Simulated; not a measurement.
# λ, α²F and ρ(T) of Rh (Fm-3m), part 2 of 3

Question: is the lattice of Rh (Fm-3m) stable, and if so, what are its coupling constant and resistivity?

DFT PBE, scalar-relativistic, plane waves, PAW; PAW set soft_1.

So far. Step 2 (Rough relaxation): The largest force is now zero by symmetry and the largest stress component 0.37 GPa. Step 3 (Relaxation): The largest force is now zero by symmetry and the largest stress component 0.0058 GPa, small enough for phonons. The relaxed cell has a = 3.830 Å (conventional setting).

## 4. Resistivity: q 3×3×3, k 9×9×9, scattering 16×16×16

Phonons, couplings and the Boltzmann equation in one run.

input.yaml reads:

```yaml
crystal:
  lattice:
    - [0.0, 1.9152441178, 1.9152441178]
    - [1.9152441178, 0.0, 1.9152441178]
    - [1.9152441178, 1.9152441178, 0.0]
  atoms:
    - { symbol: Rh, position: [0.0, 0.0, 0.0] }
kpoints:
  mp_grid: { grid: [9, 9, 9] }
hamiltonian:
  xc: pbe
  pseudopotentials: { kind: paw, paw: { folder: soft_1 } }
scf:
  occupations: { method: methfessel_paxton, width: 0.2 }
output:
  eigenvalues: true
phonons:
  method: dfpt
  qmesh: [3, 3, 3]
  temperatures: { t_max: 1000, t_step: 50 }
  qpath:
    path:
      - [[0.0, 0.0, 0.0], [0.5, 0.0, 0.5], [0.625, 0.25, 0.625]]
      - [[0.375, 0.375, 0.75], [0.0, 0.0, 0.0], [0.5, 0.5, 0.5], [0.5, 0.25, 0.75], [0.5, 0.0, 0.5]]
    npoints: 6
  electrical_resistivity:
    mesh: [16, 16, 16]
    temperatures: [20.0, 50.0, 80.0, 100.0, 150.0, 200.0, 273.0, 300.0, 400.0, 500.0, 600.0, 800.0]
  superconductivity: { mesh: [16, 16, 16] }
```

On the command line:

```
> dft run input.yaml --threads 16 --pin off --max-ram 92160MiB --backend cuda --events-out ev --progress --plain --runs-dir out --max-vram 78GiB
```

Numbers of over 12 decimals in the logs are rounded to 6 here.

Log:

```text
[...]
Crystal: 1 atoms, lattice volume = 14.051 Å³
Basis set: ecut = 420 eV, 283 PW (Γ), exchange–correlation on 40×40×40 points (8 copies of the dense FFT grid, shifted against one another)
Bands: 13, of which v1, the nominal top of the filled ones, is band 9 counted from 1 (8 counted from 0)
Symmetry: 48 space group operations
k-points: 35 of 729
[...]
SCF iter   1: F=—  HF=-6403.419067 eV  |F-HF|=—  |Δ(HF+E_count)|=         —  Δρ=1.11e-1  dr2=1.66e0  ethr=3.10e-3  ⟨swp⟩=4.5  Hψ=2380  notcnv=0
[...]
SCF iter   2: F=—  HF=-6402.983396 eV  |F-HF|=—  |Δ(HF+E_count)|=   4.36e-1  S|Δr|=    0.00e0  Δρ=4.53e-2  dr2=1.72e-1  ethr=3.10e-3  ⟨swp⟩=2.0  Hψ=1147  notcnv=0
[...]
SCF iter   8: F=-6402.929091 eV  HF=-6402.929091 eV  |F-HF|=2.73e-12  |Δ(HF+E_count)|=  1.25e-10  S|Δr|=    0.00e0  Δρ=8.59e-8  dr2=2.46e-13  ethr=1.00e-12  ⟨swp⟩=5.0  Hψ=1683  notcnv=0
SCF 1 converged in 8 iterations: F = -6402.929091 eV  dr2 = 2.46e-13
[...]
NSCF: frozen V_eff on 35 k-points, pencils in batches of 32, up to order 52
[...]
NSCF: frozen V_eff on 35 k-points
[...]
DFPT response loops at q = (0, 0, 0) (fractional): preconditioner auto → Kerker (q_TF=auto, 2.816 Å⁻¹) (partly filled bands, converged f_vac=0.000); β = 1.00, the filter's whole step (`scf.mixing.beta` (0.50) is not read by the response loops under this deck's `scf.mixing.preconditioner`; to damp them name `kerker` or `kerker_dos`, under which they read `scf.mixing.beta`, and type it under 1.00, their step now; both keys bind the ground state too); Anderson in place of MSR1; while a model of the screening serves, it and β = 1 on shorter waves in the place of filter and β
[...]
SCF iter   1: F=—  HF=-6403.419067 eV  |F-HF|=—  |Δ(HF+E_count)|=         —  Δρ=1.11e-1  dr2=1.66e0  ethr=3.10e-3  ⟨swp⟩=4.5  Hψ=2380  notcnv=0
[...]
SCF iter   6: F=—  HF=-6402.929091 eV  |F-HF|=—  |Δ(HF+E_count)|=   5.51e-5  S|Δr|=    0.00e0  Δρ=2.13e-5  dr2=1.37e-8  ethr=3.73e-9  ⟨swp⟩=2.6  Hψ=698  notcnv=0
[...]
SCF 2 converged in 8 iterations: F = -6402.929091 eV  dr2 = 2.42e-13
[...]
SCF converged after 8 iterations
[...]
mean free path at 20 K (of a tensor a third of its trace): 92249 nm by what each carries, 78068 by the Fermi surface alone
[...]
Hall coefficient in a weak field at 50 K (a third of the trace): 5.214e-11 m³/C (as a tensor it moves by 12.6 % between the two finest meshes); by each state's relaxation time: 5.133e-11 m³/C; by a constant relaxation time: 6.589e-11 m³/C
[...]
the resistivity times a path that all electrons share, by the Fermi surface of the deck's mesh alone (a third of the trace): 3.564e-16 Ω·m²
  not converged in the mesh (λ; λ_tr; the resistivity at 20 K by 9.03 %; the resistivity at 50 K by 2.30 %; the resistivity at 500 K by 2.21 %; the resistivity at 600 K by 2.58 %; the resistivity at 800 K by 3.41 %): between neighbouring meshes, the two finest first, λ moves by 8.66 % and 52.60 %, λ_tr by 11.07 % and 42.50 % and the resistivity by up to 9.03 % and 109.58 %; an estimate, no bound, puts it up to 6.9e-7 % above the Boltzmann equation's exact value after up to 7 iterations (at most 30 are made, fewer where the estimate is under 1.0e-6 % of each spin channel's own resistivity)
  vibrations of 27 cells: unjudged by the run; compare a larger repeat
  the changes of the potential over all sites missed a rigid shift's by 0.00 % (the site terms' by 0.01 %)
  at the force constants' own smearing the fine mesh and the k-points of their solves give squared frequencies that differ by 9.9 % of the larger at the most, at (0, 0.3333, -0.3333)
--- Superconductivity: potentials and phonons of a 3×3×3 supercell ---
           mesh         λ    ħω_log (meV)  μ* declared at (meV)
       16×16×16    0.3750          20.997               21.641
          8×8×8    0.4075          20.935               21.565
          4×4×4    0.1931          21.299               22.334
  λ by the species' shares of the modes' patterns: Rh 0.3750
  with the Fermi level up to 28.5 meV (the hardest mode) off, states and modes as they are: density of states 0.6554 to 0.6703 /eV of one spin and cell, λ 0.3733 to 0.3776
  transition temperature on the deck's mesh (K), isotropic and anisotropic, restricted to the Fermi surface (FSR) and over the full bandwidth (FBW), and the last with the density of states resolved in a narrower window:
        μ*   McMillan   Allen–Dynes      iso. FSR      iso. FBW    aniso. FSR    aniso. FBW  narrow window
      0.08      1.150         1.166         1.114         1.114         1.251         1.250          1.250
      0.10      0.693         0.702         0.654         0.654         0.765         0.764          0.764
      0.12      0.374         0.378         0.345         0.345         0.428         0.428          0.428
      0.13      0.261         0.264         0.238         0.238         0.307         0.307          0.307
      0.14      0.174         0.176         0.157         0.158         0.213         0.213          0.213
      0.16      0.065         0.066    none_found    none_found    none_found    none_found     none_found
      0.20      0.003         0.003    none_found    none_found    none_found    none_found     none_found
  none_found: no transition down to 0.1 K
  isotope coefficients −∂ln Tc/∂ln M under μ* = 0.13, the force constants as they are, of the isotropic transitions restricted to the Fermi surface and over the full bandwidth: Rh 0.169 and 0.169
  gaps at the Fermi level over the full bandwidth under μ* = 0.1, 0.191 K: 0.033 to 0.212 meV
[...]
not converged in the mesh (λ, the transition temperature): between neighbouring meshes, the two finest first, λ moves by 8.66 % and 52.60 % and the anisotropic transition temperature over the full bandwidth at μ* = 0.13 by 101.54 % and (not known); converged means that the two finest part by at most 2.00 % and 5.00 %
  vibrations of 27 cells: unjudged by the run; compare a larger repeat
[...]
```

Run time: 22 s. Hardware: 1 × NVIDIA GB200 with 16 threads of Arm Neoverse V2, shared host; peak memory 1.7 GiB; 3.6 min of CPU time.

This step gave:

```yaml
zero_point_energy: 0.03004 eV/cell
share_of_imaginary_modes_in_the_plain_interpolation_between_solved_wavevectors: 0
highest_frequency_solved_or_plainly_interpolated: 243.6 cm⁻¹
debye_temperature_second_moment: 308 K
resistivity_at_300_k: 5.262 μΩ cm
coupling_constant_lambda: 0.375
density_of_states_at_the_fermi_level: 0.6599 states/eV a spin and cell
log_mean_phonon_energy_omega_log: 21 meV
transport_coupling_constant_lambda_tr: 0.4145, 0.4145, 0.4145 (xx, yy, zz)
drude_plasma_energy: 9.277, 9.277, 9.277 eV (xx, yy, zz)
resistivity_times_mean_free_path: 3.564, 3.564, 3.564 × 10⁻¹⁶ Ω m² (xx, yy, zz)
second_moment_phonon_energy_omega: 21.64 meV
coupling_lambda_by_branch: 0.136, 0.135, 0.103 (branches by rank of frequency)
```

Phonon-limited, linearised Boltzmann equation on a 16x16x16 mesh. Table of resistivity, along x by temperature:

```tsv
temperature (K)	resistivity, along x (μΩ cm)
20	4.6e-4
50	0.11
80	0.588
100	1.03
150	2.17
200	3.24
273	4.73
300	5.26
400	7.21
500	9.12
600	11.0
800	14.8
```

By its own test the run is not converged in the mesh. λ = 0.375 and 5.26 μΩ cm at 300 K. By the run's own test λ moves by 9 % between its two finest scattering meshes.

## 5. Electron–phonon run: q 4×4×4, k 12×12×12, scattering 20×20×20

The next rung changes the q mesh, which sets the reach of the force constants and couplings; the k mesh of the density and its response; the scattering mesh, which samples the Fermi surface.

input.yaml, the sections that differ from step 4:

```yaml
kpoints:
  mp_grid: { grid: [12, 12, 12] }
phonons:
  method: dfpt
  qmesh: [4, 4, 4]
  temperatures: { t_max: 1000, t_step: 50 }
  qpath:
    path:
      - [[0.0, 0.0, 0.0], [0.5, 0.0, 0.5], [0.625, 0.25, 0.625]]
      - [[0.375, 0.375, 0.75], [0.0, 0.0, 0.0], [0.5, 0.5, 0.5], [0.5, 0.25, 0.75], [0.5, 0.0, 0.5]]
    npoints: 6
  electrical_resistivity:
    mesh: [20, 20, 20]
    temperatures: [20.0, 50.0, 80.0, 100.0, 150.0, 200.0, 273.0, 300.0, 400.0, 500.0, 600.0, 800.0]
  superconductivity: { mesh: [20, 20, 20] }
# crystal, hamiltonian, scf, output: as in step 4
```

Log:

```text
[...]
Crystal: 1 atoms, lattice volume = 14.051 Å³
Basis set: ecut = 420 eV, 283 PW (Γ), exchange–correlation on 40×40×40 points (8 copies of the dense FFT grid, shifted against one another)
Bands: 13, of which v1, the nominal top of the filled ones, is band 9 counted from 1 (8 counted from 0)
Symmetry: 48 space group operations
k-points: 72 of 1728
[...]
0.13      0.320         0.324         0.292         0.292         0.361         0.361          0.361
      0.14      0.220         0.222         0.198         0.198         0.255         0.255          0.255
      0.16      0.089         0.090    none_found    none_found         0.114         0.114          0.114
      0.20      0.005         0.005    none_found    none_found    none_found    none_found     none_found
  none_found: no transition down to 0.1 K
[...]
vibrations of 64 cells: unjudged by the run; compare a larger repeat
[...]
[key lines of the parts left out:]
SCF converged after 7 iterations
```

Elapsed: 38 s, on 1 × NVIDIA GB200 with 16 threads; peak memory 2.6 GiB; 6.5 min of CPU time.

This step gave:

```yaml
zero_point_energy: 0.03169 eV/cell
highest_frequency_solved_or_plainly_interpolated: 236.1 cm⁻¹
debye_temperature_second_moment: 325 K
resistivity_at_300_k: 5.02 μΩ cm
coupling_constant_lambda: 0.3845
density_of_states_at_the_fermi_level: 0.6678 states/eV a spin and cell
log_mean_phonon_energy_omega_log: 20.82 meV
transport_coupling_constant_lambda_tr: 0.424, 0.424, 0.424 (xx, yy, zz)
drude_plasma_energy: 9.602, 9.602, 9.602 eV (xx, yy, zz)
resistivity_times_mean_free_path: 3.425, 3.425, 3.425 × 10⁻¹⁶ Ω m² (xx, yy, zz)
second_moment_phonon_energy_omega: 21.55 meV
coupling_lambda_by_branch: 0.144, 0.137, 0.103 (branches by rank of frequency)
```

Phonon-limited, linearised Boltzmann equation on a 20x20x20 mesh. Table of resistivity, along x by temperature:

```tsv
temperature (K)	resistivity, along x (μΩ cm)
20	5.4e-4
50	0.110
80	0.570
100	0.989
150	2.07
200	3.09
273	4.51
300	5.02
400	6.88
500	8.71
600	10.5
800	14.2
```

By its own test the run is not converged in the mesh. λ = 0.385 and 5.02 μΩ cm at 300 K, against 0.375 and 5.26 in the run with q 3×3×3, k 9×9×9, scattering 16×16×16 (+2.5 % and -4.6 %). The run's own test puts 18 % between its two finest meshes on the component of the resistivity at 300 K that moves most, more than that change. By the run's own test λ moves by 9 % between its two finest scattering meshes.

## 6. Coupling and resistivity: q 6×6×6, k 18×18×18, scattering 24×24×24

The next rung changes the q mesh, which sets the reach of the force constants and couplings; the k mesh of the density and its response; the scattering mesh, which samples the Fermi surface.

input.yaml, the sections that differ from step 5:

```yaml
kpoints:
  mp_grid: { grid: [18, 18, 18] }
phonons:
  method: dfpt
  qmesh: [6, 6, 6]
  temperatures: { t_max: 1000, t_step: 50 }
  qpath:
    path:
      - [[0.0, 0.0, 0.0], [0.5, 0.0, 0.5], [0.625, 0.25, 0.625]]
      - [[0.375, 0.375, 0.75], [0.0, 0.0, 0.0], [0.5, 0.5, 0.5], [0.5, 0.25, 0.75], [0.5, 0.0, 0.5]]
    npoints: 6
  electrical_resistivity:
    mesh: [24, 24, 24]
    temperatures: [20.0, 50.0, 80.0, 100.0, 150.0, 200.0, 273.0, 300.0, 400.0, 500.0, 600.0, 800.0]
  superconductivity: { mesh: [24, 24, 24] }
# crystal, hamiltonian, scf, output: as in step 5
```

Log:

```text
[...]
Crystal: 1 atoms, lattice volume = 14.051 Å³
Basis set: ecut = 420 eV, 283 PW (Γ), exchange–correlation on 40×40×40 points (8 copies of the dense FFT grid, shifted against one another)
Bands: 13, of which v1, the nominal top of the filled ones, is band 9 counted from 1 (8 counted from 0)
Symmetry: 48 space group operations
k-points: 195 of 5832
[...]
0.20      0.007         0.007    none_found    none_found    none_found    none_found     none_found
  none_found: no transition down to 0.1 K
[...]
not converged in the mesh (the transition temperature): between neighbouring meshes, the two finest first, λ moves by 0.44 % and 22.07 % and the anisotropic transition temperature over the full bandwidth at μ* = 0.13 by 12.77 % and 276.93 %; converged means that the two finest part by at most 2.00 % and 5.00 %
  vibrations of 216 cells: unjudged by the run; compare a larger repeat
[...]
[key lines of the parts left out:]
SCF converged after 8 iterations
```

The job ended after 80 s (1 × NVIDIA GB200 with 16 threads; peak memory 4.1 GiB).

This step gave:

- zero-point energy: 0.03154 eV/cell
- highest frequency, solved or plainly interpolated: 235.7 cm⁻¹
- Debye temperature (second moment): 322 K
- resistivity at 300 K: 5.048 μΩ cm
- coupling constant λ: 0.3882
- density of states at the Fermi level: 0.6622 states/eV a spin and cell
- log mean phonon energy ħω_log: 20.69 meV
- transport coupling constant λ_tr: 0.4217, 0.4217, 0.4217 (xx, yy, zz)
- Drude plasma energy: 9.614, 9.614, 9.614 eV (xx, yy, zz)
- resistivity times mean free path: 3.409, 3.409, 3.409 × 10⁻¹⁶ Ω m² (xx, yy, zz)
- second-moment phonon energy ħω₂: 21.41 meV
- coupling λ by branch: 0.146, 0.142, 0.101 (branches by rank of frequency)

By its own test the run is not converged in the mesh. λ = 0.388 and 5.05 μΩ cm at 300 K, against 0.385 and 5.02 in the run with q 4×4×4, k 12×12×12, scattering 20×20×20 (+1.0 % and +0.6 %).

## 7. Electron–phonon run: q 6×6×6, k 24×24×24, scattering 32×32×32

The next rung changes the k mesh of the density and its response; the scattering mesh, which samples the Fermi surface.

Changes to input.yaml since step 6:

```diff
@@ -8,3 +8,3 @@
 kpoints:
-  mp_grid: { grid: [18, 18, 18] }
+  mp_grid: { grid: [24, 24, 24] }
 hamiltonian:
@@ -26,4 +26,4 @@
   electrical_resistivity:
-    mesh: [24, 24, 24]
+    mesh: [32, 32, 32]
     temperatures: [20.0, 50.0, 80.0, 100.0, 150.0, 200.0, 273.0, 300.0, 400.0, 500.0, 600.0, 800.0]
-  superconductivity: { mesh: [24, 24, 24] }
+  superconductivity: { mesh: [32, 32, 32] }
```

Log:

```text
[...]
Crystal: 1 atoms, lattice volume = 14.051 Å³
Basis set: ecut = 420 eV, 283 PW (Γ), exchange–correlation on 40×40×40 points (8 copies of the dense FFT grid, shifted against one another)
Bands: 13, of which v1, the nominal top of the filled ones, is band 9 counted from 1 (8 counted from 0)
Symmetry: 48 space group operations
k-points: 413 of 13824
[...]
0.20      0.009         0.009    none_found    none_found    none_found    none_found     none_found
  none_found: no transition down to 0.1 K
[...]
converged in the mesh: between neighbouring meshes, the two finest first, λ moves by 1.44 % and 9.58 % and the anisotropic transition temperature over the full bandwidth at μ* = 0.13 by 2.90 % and 100.79 %; converged means that the two finest part by at most 2.00 % and 5.00 %
  vibrations of 216 cells: unjudged by the run; compare a larger repeat
[...]
[key lines of the parts left out:]
SCF converged after 8 iterations
```

It took 2.6 min on 1 × NVIDIA GB200 with 16 threads; peak memory 11 GiB; 31 min of CPU time.

Numbers from this step:

| Item | Value |
| --- | --- |
| highest frequency, solved or plainly interpolated | 234.7 cm⁻¹ |
| resistivity at 300 K | 4.94 μΩ cm |
| coupling constant λ | 0.3928 |
| density of states at the Fermi level | 0.6684 states/eV a spin and cell |
| transport coupling constant λ_tr | 0.4254, 0.4254, 0.4254 (xx, yy, zz) |
| Drude plasma energy | 9.734, 9.734, 9.734 eV (xx, yy, zz) |
| resistivity times mean free path | 3.342, 3.342, 3.342 × 10⁻¹⁶ Ω m² (xx, yy, zz) |
| coupling λ by branch | 0.148, 0.142, 0.103 (branches by rank of frequency) |

The Eliashberg function α²F has structure finer than the step of the table below, so its rows give means over 1 meV, whole bins alone (the curve runs from 0.113 to 28.9 meV). Peaks (meV: height): α²F 21.4: 0.668, 26.9: 0.507; α²F tr 21.4: 0.729, 26.9: 0.527.

Eliashberg function α²F against phonon energy; means over each step:

```tsv
phonon energy (meV)	α²F	α²F tr
2	2.3e-5	0
3	1.3e-4	1.0e-5
4	2.7e-4	9.9e-5
5	4.5e-4	1.8e-4
6	6.7e-4	3.4e-4
7	0.00104	5.9e-4
8	0.00151	0.00104
9	0.00239	0.00190
10	0.00434	0.00392
11	0.00923	0.00933
12	0.0180	0.0191
13	0.0285	0.0311
14	0.0424	0.0464
15	0.0625	0.0701
16	0.1000	0.115
17	0.188	0.213
18	0.240	0.271
19	0.344	0.390
20	0.496	0.562
21	0.596	0.653
22	0.469	0.467
23	0.243	0.234
24	0.161	0.185
25	0.248	0.282
26	0.320	0.344
27	0.418	0.429
28	0.125	0.118
```

By its own test the run is not converged in the mesh. λ = 0.393 and 4.94 μΩ cm at 300 K, against 0.388 and 5.05 in the run with q 6×6×6, k 18×18×18, scattering 24×24×24 (+1.2 % and -2.1 %). The run's own test puts 11 % between its two finest meshes on the component of the resistivity at 300 K that moves most, more than that change.

(Part 2 of 3 ends here.)

[Logs are printed without paths, hosts, clocks, repeated set-up lines and the standing remarks that a program may print on its own settings, such as how far it seeks lower states.]

[Hosts, paths, dates, database ids (printed as entryN), source tags and the programs' standing remarks are cut or masked in the printed files.]
